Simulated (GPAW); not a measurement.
# Screening of a field by YI3 monolayer, part 2 of 2

Wanted: the out-of-plane polarisability of YI3 monolayer.

GPAW 26.7.0; GPAW, PAW setups; layer in a repeated cell with vacuum, relaxation of atoms and in-plane cell (the session's first sound run).

So far, dipole along the normal (e·Å): step 2 (relaxing the atoms) -1.6e-4; step 3 (the slab's potential) -9.0e-4; step 4 (In a field) -0.298; step 5 (field on) -0.149.

### 8. In a field

Level of this step: GPAW, PAW setups; slab in vacuum (GPAW).

The input, run.py:

```python
import json
import numpy as np
from ase import Atoms
from gpaw import GPAW, PW
from gpaw.external import ConstantElectricField

slab = Atoms(
    ['I', 'I', 'I', 'Y', 'Y', 'I', 'I', 'I'],
    positions=[
        [4.95142, 0.00000, 9.00000],
        [-2.47571, 4.28806, 9.00000],
        [1.37853, 2.38769, 9.00000],
        [-0.00000, 4.45050, 10.76608],
        [3.85424, 2.22525, 10.76608],
        [2.75707, 0.00000, 12.53216],
        [-1.37853, 2.38769, 12.53216],
        [2.47571, 4.28806, 12.53216]],
    cell=[[7.70849, 0.0, 0.0], [-3.85424, 6.67575, 0.0], [0.0, 0.0, 21.5322]],
    pbc=[True, True, False])

slab.calc = GPAW(mode=PW(400), xc='PBE', kpts={'size': (6, 6, 1), 'gamma': True},
                 occupations={'name': 'fermi-dirac', 'width': 0.05}, nbands='160%',
                 convergence={'density': 1e-05}, maxiter=200,
                 poissonsolver={'dipolelayer': 'xy'},
                 external=ConstantElectricField(0.1, [0, 0, 1]),
                 symmetry={'tolerance': 1e-3}, txt='slab.txt')
result = {}
energy = slab.get_potential_energy()
fermi = slab.calc.get_fermi_level()
v = slab.calc.get_electrostatic_potential().mean((0, 1)) - fermi
n = slab.calc.get_pseudo_density().mean((0, 1))
L = slab.cell[2, 2]
z = np.arange(len(v)) * L / len(v)
low, high = slab.positions[:, 2].min(), slab.positions[:, 2].max()
below, above = np.interp([low - 6.8, high + 6.8], z, v)
slopes = [np.interp(x, z, np.gradient(v, z)) for x in (low - 6.8, high + 6.8)]
eps = np.array([[slab.calc.get_eigenvalues(k, s) for k in range(len(slab.calc.get_ibz_k_points()))]
                for s in range(slab.calc.get_number_of_spins())]) - fermi
top, bottom = eps[eps < 0].max(), eps[eps > 0].min()
dipole = slab.get_dipole_moment()[2]
print(f'energy {energy:.4f} eV, Fermi level {fermi:.4f} eV, dipole {dipole:.5f} e A')
print(f'potential 6.8 A off the faces, from the Fermi level: lower {below:.4f} eV, upper {above:.4f} eV')
print(f'slope of the potential there: lower {slopes[0]:.5f}, upper {slopes[1]:.5f} eV/A')
print(f'nearest levels on the mesh: {top:.4f} and {bottom:.4f} eV')
print('magnetic moment', round(slab.get_magnetic_moment(), 3))
result.update(energy=energy, fermi=fermi, dipole=dipole, below=below, above=above, slopes=slopes, edges=[top, bottom],
              z=z.tolist(), v=v.tolist(), n=n.tolist(), positions=slab.positions.tolist(),
              forces=slab.get_forces(apply_constraint=False).tolist(), moments=slab.get_magnetic_moments().tolist())
json.dump(result, open('result.json', 'w'))
```

Run with:

```console
$ OMP_NUM_THREADS=1 OPENBLAS_NUM_THREADS=1 python run.py
```

Log:

```text
energy -29.9997 eV, Fermi level -2.5081 eV, dipole 0.14878 e A
potential 6.8 A off the faces, from the Fermi level: lower 5.3593 eV, upper 4.8361 eV
slope of the potential there: lower -0.00004, upper 0.00004 eV/A
nearest levels on the mesh: -1.5278 and 1.6170 eV
magnetic moment 0.0
```

Elapsed: 6.9 min, on 1 thread of Arm Neoverse V1, shared host; peak memory 0.87 GiB.

The dipole is now 0.149 e Å, against -9.0e-4 in the run without a field.

### 9. In a field

Edit run.py of step 8 so:

```diff
@@ -24,3 +24,3 @@
                  poissonsolver={'dipolelayer': 'xy'},
-                 external=ConstantElectricField(0.1, [0, 0, 1]),
+                 external=ConstantElectricField(0.2, [0, 0, 1]),
                  symmetry={'tolerance': 1e-3}, txt='slab.txt')
```

Log:

```text
energy -30.0220 eV, Fermi level -2.4513 eV, dipole 0.29760 e A
potential 6.8 A off the faces, from the Fermi level: lower 5.5648 eV, upper 4.5183 eV
slope of the potential there: lower -0.00004, upper 0.00004 eV/A
nearest levels on the mesh: -1.5802 and 1.5588 eV
magnetic moment 0.0
```

It took 6.8 min on 1 thread; peak memory 0.87 GiB.

The dipole is now 0.298 e Å, against -9.0e-4 in the run without a field.

### 10. In a field

Edit run.py of step 9 so:

```diff
@@ -24,3 +24,3 @@
                  poissonsolver={'dipolelayer': 'xy'},
-                 external=ConstantElectricField(0.2, [0, 0, 1]),
+                 external=ConstantElectricField(0.3, [0, 0, 1]),
                  symmetry={'tolerance': 1e-3}, txt='slab.txt')
```

Log:

```text
energy -30.0592 eV, Fermi level -2.3883 eV, dipole 0.44652 e A
potential 6.8 A off the faces, from the Fermi level: lower 5.7645 eV, upper 4.1944 eV
slope of the potential there: lower -0.00004, upper 0.00003 eV/A
nearest levels on the mesh: -1.6365 and 1.4933 eV
magnetic moment 0.0
```

The job ended after 6.7 min (1 thread; peak memory 0.87 GiB).

The dipole is now 0.447 e Å, against -9.0e-4 in the run without a field.

### 11. The series

The members are put on one axis.

This step: induced dipole against applied field (GPAW 26.7.0).

Dipole along the normal against field:

```csv
field (V/Å),dipole along the normal (e·Å)
-0.200,-0.298
-0.100,-0.149
-0.050,-0.0744
0.000,-9.0e-4
0.050,0.0744
0.100,0.149
0.200,0.298
0.300,0.447
```

### 12. Outcome

```yaml
work_function_upper_and_lower_face_fermi_level_placed_in_the_gap_by_the_smearing: 4.904 and 4.898 eV
ionisation_energy_from_the_upper_face_highest_filled_level_on_the_mesh: 6.63 eV
electron_affinity_from_the_upper_face_lowest_empty_kohn_sham_level_on_the_mesh: 3.48 eV
dipole_along_the_normal: -9.0e-4 e Å, near the numerical noise
induced_dipole_per_field: 1.49 e Å per V/Å
out_of_plane_polarisability_per_area_alpha_eps_0_a: 5.23 Å
```

In words: The field induces 1.49 e Å per V/Å, a polarisable thickness α/(ε0 A) of 5.23 Å beside 3.53 Å between the outermost nuclei. A perfect conductor would give the distance between its two image planes; a dielectric of thickness t gives t(1 - 1/ε). The levels nearest the Fermi level on the mesh lie 3.15 eV apart, so the slab is gapped there: the smearing puts the Fermi level inside the gap, and from either face the ionisation energy is the work function plus 1.7 eV. Both are Kohn-Sham levels on the mesh, and semilocal gaps are too small, so the affinity tends to come out too large and the ionisation energy too small. The induced dipole is linear in the field over this range. The starting lattice was a guess from atomic radii; the relaxation moved it by -5 %. With elements this heavy, spin-orbit coupling can move band edges by tenths of an eV. The small printed dipole stands for a step of 3.2 meV from the lower to the upper face, and the probes find 5.2 meV; values this small are near the numerical noise of both. The layer's cell and atoms come from the relaxation; spin-orbit coupling and temperature are left out.

[Logs are printed without paths, hosts, clocks, repeated set-up lines and the standing remarks that a program may print on its own settings, such as how far it seeks lower states.]

[Hosts, paths, dates, database ids (printed as entryN), source tags and the programs' standing remarks are cut or masked in the printed files.]
